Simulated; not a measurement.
The compound is RhSe2 (1T sheet).

The cell holds 3 atoms: 1 Rh and 2 Se. Cell: a = 3.511 Å, b = 3.511 Å, c = 29.947 Å, α = 90.0°, β = 90.0°, γ = 120.0°. Vacuum lies along c.

```
Rh Se
1.0
     0.00000    2.48249    2.48249
     2.48249   -2.48249    0.00000
    17.28985   17.28985  -17.28985
Rh Se
1 2
Cartesian
  5.5060 5.5060 -5.5060
  7.9506 5.4682 -5.4682
  5.5439 5.5439 -3.0614
```

The structure was relaxed with LDA. The structure was generated from a model, not taken from a measurement. The runs that relaxed it are not among those shown. The program's search for lower electronic states was switched off, so nothing shows that the state found is the lowest. PAW set soft_2, made with PBE.

A constrained-RPA run (non-magnetic LDA; Rh d + anion p, bands v9 to c2, 6×6×1 mesh, medium accuracy) builds 11 functions on bands 9.3 eV wide, with 17.0 electrons in the window. The bare on-site interaction is 16.4 eV and the bare J 0.61 eV.

Estimate U, U′ and J.

On the Rh d shell, U = 7.10 eV (43 % of the bare value), U′ = 6.14 eV, J = 0.47 eV.

The parent state is non-magnetic and the interaction static (zero frequency); U depends on the window and the orbitals, so it belongs to this model alone. A window that holds the anion p bands defines a model with explicit ligands; its U belongs to that model and is not the U of DFT+U.

The run (SCF and constrained RPA, LDA, RhSe2, 3 atoms, k-mesh 12×12×1, cutoff 420 eV, screening k-mesh 6×6×1) took 16 min on 4 threads of Arm Neoverse V1, shared host.

[Paths, hosts, dates, memory and timing lines, banners, echoed tables and standing remarks are left out of the program output.]

[Logs are printed without paths, hosts, clocks, repeated set-up lines and the standing remarks that a program may print on its own settings, such as how far it seeks lower states.]

[Runs of the session that timed out or met a known fault of the program may be left out.]

[Hosts, paths, dates, database ids (printed as entryN), source tags and the programs' standing remarks are cut or masked in the printed files.]
